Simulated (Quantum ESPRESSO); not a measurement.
# MgS (F-43m): from the cell to the phonon bands

How does MgS (F-43m) vibrate, and is this structure a minimum?

Main program and level: Quantum ESPRESSO 7.5; DFT LDA, scalar-relativistic, plane waves, PseudoDojo norm-conserving pseudopotentials.

### 1. The starting structure

It takes space group F-43m (No. 216, cubic). The conventional cell has a = 5.666 Å, b = 5.666 Å, c = 5.666 Å, α = 90.00°, β = 90.00°, γ = 90.00°. Nearest to Mg lie 4 S at 2.45 Å. Nearest to S lie 4 Mg at 2.45 Å. Farther neighbours and most contacts between anions are not listed.

Structure file:

```cif
data_structure
_symmetry_space_group_name_H-M 'P 1'
_symmetry_Int_Tables_number 1
_cell_length_a 4.0066
_cell_length_b 4.0066
_cell_length_c 4.0066
_cell_angle_alpha 60.000
_cell_angle_beta 60.000
_cell_angle_gamma 60.000
_cell_volume 45.48
loop_
_atom_site_label
_atom_site_type_symbol
_atom_site_fract_x
_atom_site_fract_y
_atom_site_fract_z
_atom_site_occupancy
Mg1 Mg 0.00000 0.00000 0.00000 1
S2 S 0.75000 0.75000 0.75000 1
```

### 2. A probe with smearing

Before anything dear is run, a loose run with smearing shows whether this is a metal and how far the cell is from rest.

File probe.in:

```
&CONTROL
  calculation = 'scf'
  prefix      = 'x'
  outdir      = './tmp'
  pseudo_dir  = './pseudo'
  tprnfor     = .true.
  tstress     = .true.
  verbosity   = 'high'
/
&SYSTEM
  ibrav       = 2
  celldm(1)   = 10.70764195
  nat         = 2
  ntyp        = 2
  ecutwfc     = 92.0
  occupations = 'smearing'
  smearing    = 'gaussian'
  degauss     = 0.01
/
&ELECTRONS
  conv_thr         = 1.0d-07
  mixing_beta      = 0.7
  electron_maxstep = 100
/
ATOMIC_SPECIES
 Mg     24.3050  Mg.upf
 S      32.0600  S.upf
ATOMIC_POSITIONS crystal
 Mg     0.000000000   0.000000000   0.000000000
 S      0.750000000   0.750000000   0.750000000
K_POINTS automatic
 6 6 6 0 0 0
```

Command:

```
$ OMP_NUM_THREADS=1 mpirun -n 4 pw.x -nk 4 -in probe.in > probe.out
```

Log:

```text
[banners, grids, parts of the stress and lines that vanish by symmetry left out]
Program PWSCF v.7.5
     bravais-lattice index     =            2
     lattice parameter (alat)  =      10.7076  a.u.
[...]
kinetic-energy cutoff     =      92.0000  Ry
     charge density cutoff     =     368.0000  Ry
     scf convergence threshold =      1.0E-07
[...]
Exchange-correlation= SLA  PW   NOGX NOGC
                           (   1   4   0   0   0   0   0)
[...]
24 Sym. Ops. (no inversion) found
[...]
(     0          1          0      )
                  (     0          0          1      )
[...]
(  0.0000000  1.0000000  0.0000000 )
                  (  0.0000000  0.0000000  1.0000000 )
[...]
(     1          0         -1      )
                  (     0          0         -1      )
[...]
(  0.0000000  1.0000000  0.0000000 )
[...]
(    -1          0          1      )
                  (    -1          0          0      )
[...]
(  0.0000000  0.0000000  1.0000000 )
                  (  0.0000000 -1.0000000  0.0000000 )
[...]
number of k points=    16  Gaussian smearing, width (Ry)=  0.0100
[...]
End of self-consistent calculation
[...]
the Fermi energy is     5.2695 ev
!    total energy              =    -140.88530478 Ry
[...]
convergence has been achieved in   7 iterations
[...]
atom    1 type  1   force =     0.00000000    0.00000000    0.00000000
     atom    2 type  2   force =     0.00000000   -0.00000000    0.00000000
[...]
Total force =     0.000000     Total SCF correction =     0.000000
[...]
total   stress  (Ry/bohr**3)                   (kbar)     P=      -21.20
[...]
XML data file, charge density, pseudopotentials, collected wavefunctions

   JOB DONE.
```

Wall time 3.4 s (4 MPI ranks of Arm Neoverse V2, shared host).

Numbers from this step:

```yaml
volume_per_atom: 22.74 Å³
pressure: -2.12 GPa
gap_on_the_k_mesh: 3.166 eV
```

A gap of 3.2 eV opens on this mesh, so the crystal is taken as an insulator; the start stands at -2.1 GPa.

### 3. Relaxing the cell and atoms

The relaxation runs at a cutoff a fifth above that of the response, since stress converges more slowly with the basis than frequencies do. Forces and stress are brought to rest with tight thresholds.

File relax.in:

```
&CONTROL
  calculation   = 'vc-relax'
  prefix        = 'x'
  outdir        = './tmp'
  pseudo_dir    = './pseudo'
  tprnfor       = .true.
  tstress       = .true.
  forc_conv_thr = 2.0d-05
  etot_conv_thr = 1.0d-07
  nstep         = 40
/
&SYSTEM
  ibrav       = 2
  celldm(1)   = 10.70764195
  nat         = 2
  ntyp        = 2
  ecutwfc     = 110
  occupations = 'fixed'
  nbnd        = 10
/
&ELECTRONS
  conv_thr         = 1.0d-11
  mixing_beta      = 0.7
  electron_maxstep = 100
/
&IONS
/
&CELL
  press_conv_thr = 0.2
/
ATOMIC_SPECIES
 Mg     24.3050  Mg.upf
 S      32.0600  S.upf
ATOMIC_POSITIONS crystal
 Mg     0.000000000   0.000000000   0.000000000
 S      0.750000000   0.750000000   0.750000000
K_POINTS automatic
 8 8 8 0 0 0
```

Command:

```
$ OMP_NUM_THREADS=1 mpirun -n 4 pw.x -nk 4 -in relax.in > relax.out
```

Log:

```text
[banners, grids, parts of the stress and lines that vanish by symmetry left out]
[banner, memory and clock lines left out]
Program PWSCF v.7.5

[...]
kinetic-energy cutoff     =     110.0000  Ry
     charge density cutoff     =     440.0000  Ry
     scf convergence threshold =      1.0E-11
[...]
energy convergence thresh.=      1.0E-07
     force convergence thresh. =      2.0E-05
     press convergence thresh. =      2.0E-01
     Exchange-correlation= SLA  PW   NOGX NOGC
                           (   1   4   0   0   0   0   0)
[...]
24 Sym. Ops. (no inversion) found
[...]
number of k points=    29
[...]
End of self-consistent calculation
[...]
highest occupied, lowest unoccupied level (ev):     2.8891    6.0553
!    total energy              =    -140.88537316 Ry
[...]
convergence has been achieved in  10 iterations
[...]
atom    1 type  1   force =     0.00000000    0.00000000    0.00000000
     atom    2 type  2   force =     0.00000000    0.00000000    0.00000000
     Total force =     0.000000     Total SCF correction =     0.000000
[...]
total   stress  (Ry/bohr**3)                   (kbar)     P=      -21.20
[...]
number of bfgs steps    =   0
[...]
CELL_PARAMETERS (alat= 10.70764195)
[...]
ATOMIC_POSITIONS (crystal)
Mg               0.0000000000        0.0000000000        0.0000000000
S                0.7500000000        0.7500000000        0.7500000000
[...]
New effective cutoffs (rho, wfc):  442.20  110.78
[...]
End of self-consistent calculation
[...]
highest occupied, lowest unoccupied level (ev):     2.9790    6.1984
!    total energy              =    -140.88578457 Ry
[...]
convergence has been achieved in   6 iterations
[...]
atom    1 type  1   force =    -0.00000000   -0.00000000   -0.00000000
     atom    2 type  2   force =     0.00000000    0.00000000    0.00000000
     Total force =     0.000000     Total SCF correction =     0.000000
[...]
total   stress  (Ry/bohr**3)                   (kbar)     P=      -15.37
[...]
number of bfgs steps    =   1
[...]
CELL_PARAMETERS (alat= 10.70764195)
[...]
ATOMIC_POSITIONS (crystal)
Mg              -0.0000000000       -0.0000000000        0.0000000000
S                0.7500000000        0.7500000000        0.7500000000
[...]
New effective cutoffs (rho, wfc):  447.03  111.99
[...]
End of self-consistent calculation
[...]
highest occupied, lowest unoccupied level (ev):     3.1165    6.4171
!    total energy              =    -140.88614504 Ry
[...]
convergence has been achieved in   7 iterations
[...]
atom    1 type  1   force =     0.00000000    0.00000000    0.00000000
     atom    2 type  2   force =    -0.00000000   -0.00000000    0.00000000
     Total force =     0.000000     Total SCF correction =     0.000000
[...]
total   stress  (Ry/bohr**3)                   (kbar)     P=       -6.08
[...]
number of bfgs steps    =   2
[...]
CELL_PARAMETERS (alat= 10.70764195)
[...]
ATOMIC_POSITIONS (crystal)
[...]
New effective cutoffs (rho, wfc):  450.19  112.78
[...]
End of self-consistent calculation
[...]
highest occupied, lowest unoccupied level (ev):     3.2067    6.5603
!    total energy              =    -140.88620766 Ry
[...]
convergence has been achieved in   7 iterations
[...]
atom    1 type  1   force =     0.00000000    0.00000000    0.00000000
     atom    2 type  2   force =    -0.00000000    0.00000000   -0.00000000
     Total force =     0.000000     Total SCF correction =     0.000000
[...]
total   stress  (Ry/bohr**3)                   (kbar)     P=        0.26
[...]
number of bfgs steps    =   3
[...]
CELL_PARAMETERS (alat= 10.70764195)
[...]
ATOMIC_POSITIONS (crystal)
[...]
New effective cutoffs (rho, wfc):  450.06  112.75
[...]
End of self-consistent calculation
[...]
highest occupied, lowest unoccupied level (ev):     3.2030    6.5544
!    total energy              =    -140.88620777 Ry
[...]
convergence has been achieved in   5 iterations
[...]
atom    1 type  1   force =    -0.00000000    0.00000000   -0.00000000
     atom    2 type  2   force =     0.00000000   -0.00000000    0.00000000
     Total force =     0.000000     Total SCF correction =     0.000000
[...]
total   stress  (Ry/bohr**3)                   (kbar)     P=       -0.00
[...]
number of bfgs steps    =   4
[...]
small trust_radius: resetting bfgs history
[...]
CELL_PARAMETERS (alat= 10.70764195)
[...]
ATOMIC_POSITIONS (crystal)
[...]
New effective cutoffs (rho, wfc):  450.06  112.75
[...]
End of self-consistent calculation
[...]
highest occupied, lowest unoccupied level (ev):     3.2030    6.5545
!    total energy              =    -140.88620777 Ry
[...]
convergence has been achieved in   2 iterations
[...]
atom    1 type  1   force =    -0.00000000    0.00000000   -0.00000000
     atom    2 type  2   force =     0.00000000    0.00000000    0.00000000
     Total force =     0.000000     Total SCF correction =     0.000000
[...]
total   stress  (Ry/bohr**3)                   (kbar)     P=       -0.00
[...]
bfgs converged in   6 scf cycles and   5 bfgs steps
[...]
End of BFGS Geometry Optimization
     Final enthalpy           =    -140.8862077711 Ry
     File ./tmp/x.bfgs deleted, as requested
[...]
CELL_PARAMETERS (alat= 10.70764195)
[...]
ATOMIC_POSITIONS (crystal)
Mg              -0.0000000000        0.0000000000       -0.0000000000
S                0.7500000000        0.7500000000        0.7500000000
[...]
Final scf calculation at the relaxed structure.
[...]
kinetic-energy cutoff     =     110.0000  Ry
     charge density cutoff     =     440.0000  Ry
     scf convergence threshold =      1.0E-13
[...]
press convergence thresh. =      2.0E-01
     Exchange-correlation= SLA  PW   NOGX NOGC
                           (   1   4   0   0   0   0   0)
[...]
24 Sym. Ops. (no inversion) found
[...]
number of k points=    29
[...]
c_bands:  1 eigenvalues not converged
     c_bands:  1 eigenvalues not converged
     c_bands:  1 eigenvalues not converged
[...]
End of self-consistent calculation
[...]
highest occupied, lowest unoccupied level (ev):     3.2030    6.5545
!    total energy              =    -140.88620604 Ry
[...]
convergence has been achieved in  11 iterations
[...]
atom    1 type  1   force =    -0.00000000   -0.00000000   -0.00000000
     atom    2 type  2   force =     0.00000000    0.00000000    0.00000000
     Total force =     0.000000     Total SCF correction =     0.000000
[...]
total   stress  (Ry/bohr**3)                   (kbar)     P=        0.01
[...]
XML data file, charge density, pseudopotentials, collected wavefunctions
```

Wall time 45 s (4 MPI ranks); 3 min of CPU time.

Step by step:

| step | energy less that of the first step (eV) | largest force (eV/Å) | pressure (GPa) | volume (Å³) |
| --- | --- | --- | --- | --- |
| 1 | 0.0000 | 0.0000 | -2.12 | 45.48 |
| 2 | -0.0056 | 0.0000 | -1.54 | 44.99 |
| 3 | -0.0105 | 0.0000 | -0.61 | 44.26 |
| 4 | -0.0114 | 0.0000 | 0.03 | 43.80 |
| 5 | -0.0114 | 0.0000 | 0.00 | 43.82 |
| 6 | -0.0114 | 0.0000 | 0.00 | 43.82 |
| 7 | -0.0113 | 0.0000 | 0.00 | 43.82 |

| conventional cell, symmetrised | before | after | change |
| --- | --- | --- | --- |
| a (Å) | 5.666 | 5.596 | -1.2 % |
| b (Å) | 5.666 | 5.596 | -1.2 % |
| c (Å) | 5.666 | 5.596 | -1.2 % |
| volume (Å³/atom) | 22.74 | 21.91 | -3.7 % |

Final coordinates:

```xyz
2
Lattice="-2.7982 0.0000 2.7982 0.0000 2.7982 2.7982 -2.7982 2.7982 0.0000" Properties=species:S:1:pos:R:3 pbc="T T T"
Mg    0.0000    0.0000    0.0000
S    -4.1972    4.1972    4.1972
```

The last row of the table of steps is pw.x's closing run on a basis chosen anew for the final cell, so its energy can jump.

This step gave:

```yaml
volume_per_atom: 21.91 Å³
pressure: 0.001 GPa
gap_on_the_k_mesh: 3.352 eV
```

The volume changes by -3.7 % from the cell with which this run began.

### 4. Self-consistent run for the response

The response is built on this ground state, so it is converged far tighter than an energy would need. With a gap, occupations are fixed, which also allows the response to an electric field.

File scf.in:

```
&CONTROL
  calculation = 'scf'
  prefix      = 'x'
  outdir      = './tmp'
  pseudo_dir  = './pseudo'
  tprnfor     = .true.
  tstress     = .true.
/
&SYSTEM
  ibrav       = 2
  celldm(1)   = 10.5755017
  nat         = 2
  ntyp        = 2
  ecutwfc     = 92.0
  occupations = 'fixed'
  nbnd        = 10
/
&ELECTRONS
  conv_thr         = 1.0d-12
  mixing_beta      = 0.7
  electron_maxstep = 100
/
ATOMIC_SPECIES
 Mg     24.3050  Mg.upf
 S      32.0600  S.upf
ATOMIC_POSITIONS crystal
 Mg     0.000000000   0.000000000   0.000000000
 S      0.750000000   0.750000000   0.750000000
K_POINTS automatic
 8 8 8 0 0 0
```

Command:

```
$ OMP_NUM_THREADS=1 mpirun -n 4 pw.x -nk 4 -in scf.in > scf.out
```

Log:

```text
[banners, grids, parts of the stress and lines that vanish by symmetry left out]
[banner, memory and clock lines left out]
Program PWSCF v.7.5

[...]
kinetic-energy cutoff     =      92.0000  Ry
     charge density cutoff     =     368.0000  Ry
     scf convergence threshold =      1.0E-12
[...]
Exchange-correlation= SLA  PW   NOGX NOGC
                           (   1   4   0   0   0   0   0)
[...]
24 Sym. Ops. (no inversion) found
[...]
number of k points=    29
[...]
End of self-consistent calculation
[...]
highest occupied, lowest unoccupied level (ev):     3.2031    6.5545
!    total energy              =    -140.88618453 Ry
[...]
convergence has been achieved in  11 iterations
[...]
atom    1 type  1   force =    -0.00000000    0.00000000    0.00000000
     atom    2 type  2   force =     0.00000000   -0.00000000   -0.00000000
     Total force =     0.000000     Total SCF correction =     0.000000
[...]
total   stress  (Ry/bohr**3)                   (kbar)     P=       -0.04
[...]
XML data file, charge density, pseudopotentials, collected wavefunctions
```

The job ended after 6.2 s (4 MPI ranks).

Read from the output:

| Quantity | Value |
| --- | --- |
| pressure | -0.004 GPa |
| gap on the k-mesh | 3.351 eV |

The cell stands at -0.004 GPa, close enough for phonons.

### 5. Linear response on the mesh

Linear response treats each wavevector in the unit cell, with no supercell; the 4×4×4 mesh fixes the range of the force constants to be had.

File ph.in:

```
phonons
&INPUTPH
  prefix = 'x'
  outdir = './tmp'
  fildyn = 'x.dyn'
  tr2_ph = 1.0d-18
  epsil  = .true.
  ldisp  = .true.
  nq1    = 4
  nq2    = 4
  nq3    = 4
/
```

Command:

```
$ OMP_NUM_THREADS=1 mpirun -n 4 ph.x -nk 4 -in ph.in > ph.out
```

Log:

```text
[banners, grids, parts of the stress and lines that vanish by symmetry left out]
[banner, memory and clock lines left out]
Program PHONON v.7.5

[...]
Exchange-correlation= PW
                           (   1   4   0   0   0   0   0)
[...]
(   8 q-points):
[...]
kinetic-energy cut-off    =      92.0000  Ry
     charge density cut-off    =     368.0000  Ry
     convergence threshold     =      1.0E-18
[...]
Exchange-correlation= PW
                           (   1   4   0   0   0   0   0)
[...]
q = (   0.0000000   0.0000000   0.0000000 )
     25 Sym.Ops. (with q -> -q+G )
     G cutoff = 1042.5336  (  35149 G-vectors)     FFT grid: ( 45, 45, 45)
     number of k points=    29
[...]
Mode symmetry, T_d (-43m)  point group:
[...]
Dielectric constant
[...]
End of electric fields calculation
          Dielectric constant in cartesian axis
          (       4.212889342       0.000000000      -0.000000000 )
          (      -0.000000000       4.212889342       0.000000000 )
          (       0.000000000       0.000000000       4.212889342 )
          Effective charges (d Force / dE) in cartesian axis without acoustic sum rule applied (asr)
           atom    1  Mg    Mean Z*:        1.87394
      Ex  (        1.87394       -0.00000       -0.00000 )
      Ey  (       -0.00000        1.87394       -0.00000 )
      Ez  (        0.00000       -0.00000        1.87394 )
           atom    2  S     Mean Z*:       -1.87641
      Ex  (       -1.87641        0.00000       -0.00000 )
      Ey  (        0.00000       -1.87641        0.00000 )
      Ez  (       -0.00000        0.00000       -1.87641 )
          Effective charges Sum: Mean:       -0.00247
[...]
Effective charges (d Force / dE) in cartesian axis with asr applied:
           atom    1  Mg    Mean Z*:        1.87517
[...]
atom    2  S     Mean Z*:       -1.87517
[...]
Representation #   1 modes #   1   2   3
[...]
End of self-consistent calculation
     Convergence has been achieved
     Representation #   2 modes #   4   5   6
[...]
End of self-consistent calculation
     Convergence has been achieved
[...]
Dielectric constant in cartesian axis
          (       4.212889342       0.000000000      -0.000000000 )
          (      -0.000000000       4.212889342       0.000000000 )
          (       0.000000000       0.000000000       4.212889342 )
          Effective charges (d Force / dE) in cartesian axis without acoustic sum rule applied (asr)
           atom    1  Mg    Mean Z*:        1.87394
[...]
freq (   1-   1) =         90.8  [cm-1]   --> B_1  D_3  S_3
     freq (   2-   2) =         90.8  [cm-1]   --> B_2  D_4  S_4
     freq (   3-   3) =        170.6  [cm-1]   --> A_1  D_1  S_1
     freq (   4-   4) =        340.4  [cm-1]   --> B_1  D_3  S_3
     freq (   5-   5) =        340.4  [cm-1]   --> B_2  D_4  S_4
     freq (   6-   6) =        405.2  [cm-1]   --> A_1  D_1  S_1
[...]
Mode symmetry, C_s (m)     point group:
[...]
q = (    0.750000000  -0.250000000   0.750000000 )
[...]
Mode symmetry, C_s (m)     point group:
     freq (   1-   1) =        104.7  [cm-1]   --> A''
     freq (   2-   2) =        144.5  [cm-1]   --> A'
     freq (   3-   3) =        248.6  [cm-1]   --> A'
     freq (   4-   4) =        339.5  [cm-1]   --> A''
     freq (   5-   5) =        340.4  [cm-1]   --> A'
     freq (   6-   6) =        353.7  [cm-1]   --> A'
[...]
Mode symmetry, C_s (m)     point group:
[...]
Convergence has been achieved
[...]
Convergence has been achieved
[...]
Convergence has been achieved
[...]
Convergence has been achieved
[...]
q = (    0.500000000   0.000000000   0.500000000 )
[...]
freq (    5) =      10.315216 [THz] =     344.078559 [cm-1]
     freq (    6) =      10.903423 [THz] =     363.699035 [cm-1]
[...]
Mode symmetry, C_s (m)     point group:
     freq (   1-   1) =         87.0  [cm-1]   --> A''
     freq (   2-   2) =        146.2  [cm-1]   --> A'
     freq (   3-   3) =        220.5  [cm-1]   --> A'
     freq (   4-   4) =        339.3  [cm-1]   --> A''
     freq (   5-   5) =        344.1  [cm-1]   --> A'
     freq (   6-   6) =        363.7  [cm-1]   --> A'
[...]
Mode symmetry, D_2d (-42m) point group:
[...]
Convergence has been achieved
     Representation #   2 mode #   2
[...]
Convergence has been achieved
     Representation #   3 modes #   3   4
[...]
End of self-consistent calculation
     Convergence has been achieved
     Representation #   4 modes #   5   6
[...]
End of self-consistent calculation
     Convergence has been achieved
[...]
q = (    0.000000000  -1.000000000   0.000000000 )
[...]
freq (    1) =       3.545964 [THz] =     118.280632 [cm-1]
     freq (    2) =       3.545964 [THz] =     118.280632 [cm-1]
     freq (    3) =       8.578658 [THz] =     286.153244 [cm-1]
     freq (    4) =      10.178739 [THz] =     339.526203 [cm-1]
     freq (    5) =      10.178739 [THz] =     339.526203 [cm-1]
     freq (    6) =      10.393562 [THz] =     346.691901 [cm-1]
[...]
Mode symmetry, D_2d (-42m) point group:
     freq (   1-   2) =        118.3  [cm-1]   --> E    X_5  W_3
     freq (   3-   3) =        286.2  [cm-1]   --> A_1  X_1  W_1
     freq (   4-   5) =        339.5  [cm-1]   --> E    X_5  W_3
     freq (   6-   6) =        346.7  [cm-1]   --> B_2  X_3  W_2
[...]
Mode symmetry, S_4 (-4)    point group:
[...]
Representation #   1 mode #   1
[...]
[... iterations left out ...]
      iter #   7   av.it.:  11.9
      thresh= 4.064E-09 alpha_mix =  0.700 |ddv_scf|^2 =  1.299E-17
```

The job ended after 51 min (4 MPI ranks).

The run was cut off at its time limit.

(Part 1 of 3 ends here.)

[Host names and launcher messages were left out of these logs when they were recorded.]

[Logs are printed without paths, hosts, clocks, repeated set-up lines and the standing remarks that a program may print on its own settings, such as how far it seeks lower states.]

[Hosts, paths, dates, database ids (printed as entryN), source tags and the programs' standing remarks are cut or masked in the printed files.]
